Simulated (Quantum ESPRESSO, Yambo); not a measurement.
# Excitons of Sb (buckled honeycomb monolayer): kernels and approximations, part 2 of 2

How far does the k mesh set the exciton binding of Sb (buckled honeycomb monolayer)?

Quantum ESPRESSO 7.5 and Yambo 5.3.0; PBE and many-body steps on it, plane waves. Known limits of the many-body steps: not at the basis limit; bindings not settled in the k mesh.

So far. Step 11 (Empty states on the mesh, 9×9×1 mesh, 66 bands): On this mesh the gap is 1.069 eV. Step 13 (k mesh (9×9×1)): The lowest state lies at 1.508 eV, 0.695 eV under the direct gap.

### Step 14. Empty states on the mesh, 12×12×1 mesh, 66 bands

This step: Quantum ESPRESSO 7.5; DFT, PBE with spin-orbit coupling, plane waves, norm-conserving pseudopotentials.

File pw.in:

```
&control
  calculation = 'nscf'
  prefix = 'x'
  outdir = 'o'
  pseudo_dir = 'pseudo'
/
&system
  ibrav = 0
  nat = 2
  ntyp = 1
  ecutwfc = 88.0
  nbnd = 66
  force_symmorphic = .true.
  noncolin = .true.
  lspinorb = .true.
/
&electrons
  conv_thr = 1e-9
  electron_maxstep = 80
  diago_full_acc = .true.
  diago_thr_init = 5e-6
/
ATOMIC_SPECIES
  Sb 121.76 Sb.upf
CELL_PARAMETERS angstrom
  4.1361780447 -0.0000000002 0.0000000000
  -2.0680890222 3.5820352614 0.0000000000
  0.0000000000 0.0000000000 14.0000000000
ATOMIC_POSITIONS crystal
  Sb 0.3333333333 0.6666666667 0.4417690703
  Sb 0.6666666667 0.3333333333 0.5582309297
K_POINTS automatic
  12 12 1 0 0 0
```

The run is started by

```console
> OMP_NUM_THREADS=1 mpirun -n 8 pw.x -nk 4 -in pw.in > pw.out
```

Elapsed: 68 s, on 8 MPI ranks of Arm Neoverse V1, shared host; peak memory 1.5 GiB.

Numbers from this step:

```yaml
gap: 1.069 eV
k_of_the_valence_top: 0, 0, 0
k_of_the_conduction_bottom: 0, 0.3333, 0
least_direct_gap: 1.239 eV
k_points_computed: 19
lowest_point_of_the_top_converged_band_above_the_valence_top: 7.862 eV
```

On this mesh the gap is 1.069 eV.

### Step 15. Conversion and set-up

This step: Yambo 5.3.0; conversion and set-up on PBE with spin-orbit coupling, plane waves, norm-conserving pseudopotentials.

The run is started by

```console
> (cd o/x.save; p2y > p2y.log; mv SAVE ../..); yambo > setup.log
```

### Step 16. k mesh (12×12×1)

This step: Bethe-Salpeter equation on PBE with a scissors shift with spin-orbit coupling, plane waves, norm-conserving pseudopotentials.

File bse9.in:

```
optics
bss
bse
em1s
dipoles
rim_cut
rim_w
RandQpts= 3000000
RandGvec= 100 RL
CUTGeo= "slab z"
RandGvecW= 9 RL
Chimod= "HARTREE"
BSKmod= "SEX"
BSEmod= "resonant"
BSSmod= "d"
BSENGexx= 30 Ry
BSENGBlk= 4 Ry
% BSEQptR
 1 | 1 |
%
% BSEBands
 41 | 52 |
%
% BEnRange
 0 | 5 | eV
%
% BDmRange
 0.1 | 0.1 | eV
%
BEnSteps= 101
% BLongDir
 1 | 0 | 0 |
%
% BndsRnXs
 1 | 66 |
%
NGsBlkXs= 4 Ry
% LongDrXs
 1 | 1 | 0 |
%
% KfnQP_E
 0.963 | 1.0 | 1.0 |
%
WRbsWF
```

The run is started by

```console
> OMP_NUM_THREADS=4 mpirun -n 2 yambo -F bse9.in -J bse9 -C bse9 > bse9.log
```

This step gave:

```yaml
transitions_in_the_window: 5184
direct_gap_of_the_transition_levels: 2.202 eV
lowest_state: 1.604 eV
first_strong_exciton_over_a_fiftieth_of_the_strongest_listed: 1.604 eV
binding_of_the_lowest_state_below_the_direct_gap: 0.5982 eV
```

The lowest state lies at 1.604 eV, 0.598 eV under the direct gap.

Sheet polarisability (bohr); field along x; broadening 0.1 eV; transition window only. Limits: finite bands, cutoff and mesh; exciton not shown settled in the k mesh. The Im polarisability of the sheet by photon energy; read off at these points:

```csv
photon energy (eV),BSE,no electron-hole interaction
0.00,0.243,0.119
0.15,0.278,0.130
0.25,0.306,0.139
0.40,0.358,0.154
0.55,0.425,0.171
0.70,0.517,0.192
0.80,0.598,0.208
0.95,0.768,0.238
1.10,1.05,0.275
1.20,1.36,0.306
1.35,2.32,0.365
1.50,5.77,0.449
1.60,11.1,0.529
1.75,8.26,0.719
1.90,16.5,1.12
2.05,20.7,2.41
2.10,21.4,3.52
2.15,19.6,5.25
2.30,27.8,4.27
2.35,29.7,3.51
2.45,25.2,3.85
2.55,25.3,5.08
2.70,22.8,6.86
2.85,16.5,10.9
2.95,17.0,19.7
3.10,17.0,17.5
3.25,21.1,17.1
3.40,17.3,20.9
3.50,12.2,17.2
3.65,8.26,17.6
3.80,7.47,14.7
3.90,7.02,17.8
4.05,7.40,22.7
4.20,7.74,22.6
4.30,6.22,17.0
4.45,5.08,13.3
4.60,5.76,9.44
4.75,4.79,13.1
4.85,4.42,12.4
5.00,3.82,8.73
```

The window of bands is narrower than in the first exciton run, so this row is not like for like with it.

### Step 17. The runs together

```csv
run,mesh,transitions,broadening (eV),direct gap (eV),lowest state (eV),binding (eV),tallest peak (eV),height
excitons,6×6×1,2160,0.1,2.202,1.408,0.795,2.60,34.2
beyond Tamm-Dancoff,6×6×1,1296,0.1,2.202,1.408,0.794,2.60,31.1
finite momentum (q 2),6×6×1,1296,0.1,-,1.642,-,2.05,0.354
finite momentum (q 3),6×6×1,1296,0.1,-,1.239,-,3.60,0.436
RPA with local fields (no direct term),6×6×1,2160,0.1,2.202,-,-,3.65,30.8
k mesh (9×9×1),9×9×1,2916,0.1,2.202,1.508,0.695,2.40,34.7
k mesh (12×12×1),12×12×1,5184,0.1,2.202,1.604,0.598,2.35,29.7
```

### Step 18. Results

```
excitons                               : lowest state 1.408 eV (not settled in the k mesh)
beyond Tamm-Dancoff                    : lowest state 1.408 eV (not settled in the k mesh)
finite momentum (q 2)                  : lowest state 1.642 eV (not settled in the k mesh)
finite momentum (q 3)                  : lowest state 1.239 eV (not settled in the k mesh)
RPA with local fields (no direct term) : tallest peak 3.6 eV
k mesh (9×9×1)                         : lowest state 1.508 eV (not settled in the k mesh)
k mesh (12×12×1)                       : lowest state 1.604 eV (not settled in the k mesh)
```

**Reading.** On the 6×6×1 mesh the lowest exciton lies at 1.408 eV, 0.795 eV below the direct gap. The binding falls with the mesh: 0.69 eV on 9×9×1 and 0.60 eV on 12×12×1. A line in one over the number of k points through the two densest ends at 0.47 eV, a rough limit. Beyond Tamm-Dancoff, against «excitons (6×6×1)»: the lowest state stays within 0.01 eV (keys changed: BSEBands, BSEmod, BEnSteps, BEnRange and the band window). Finite momentum (q 2), against «excitons (6×6×1)»: the lowest state moves by +0.235 eV (keys changed: BSEBands, BSEQptR, BEnSteps, BEnRange and the band window). Finite momentum (q 3), against «excitons (6×6×1)»: the lowest state moves by −0.169 eV (keys changed: BSEBands, BSEQptR, BEnSteps, BEnRange and the band window). RPA with local fields (no direct term), against «excitons (6×6×1)»: the tallest peak goes from 2.60 eV to 3.65 eV (keys changed: BSKmod, BSSmod and BSHayTrs). k mesh (9×9×1), against «excitons (6×6×1)»: the lowest state moves by +0.100 eV (keys changed: BndsRnXs, NGsBlkXs, BSEBands, BSENGBlk, BEnSteps, BEnRange, the mesh and the band window). k mesh (12×12×1), against «k mesh (9×9×1)»: the lowest state moves by +0.096 eV (keys changed: BEnSteps, BEnRange and the mesh). A rigid shift treats all transitions alike. In the G0W0 table the openings from the upper filled bands to the empty bands at the same k run from +0.84 to +1.15 eV (median +0.98), where the shift is +0.96 eV, so peaks stand off by such differences. Lines within a few meV of each other can be one level split by numerical noise, or distinct levels. Screening is static and electronic alone, and only transitions inside the band window count.

[Paths, hosts, dates, memory and timing lines, banners, echoed tables and standing remarks are left out of the program output.]

[Logs are printed without paths, hosts, clocks, repeated set-up lines and the standing remarks that a program may print on its own settings, such as how far it seeks lower states.]

[Runs of the session that timed out or met a known fault of the program may be left out.]

[Hosts, paths, dates, database ids (printed as entryN), source tags and the programs' standing remarks are cut or masked in the printed files.]
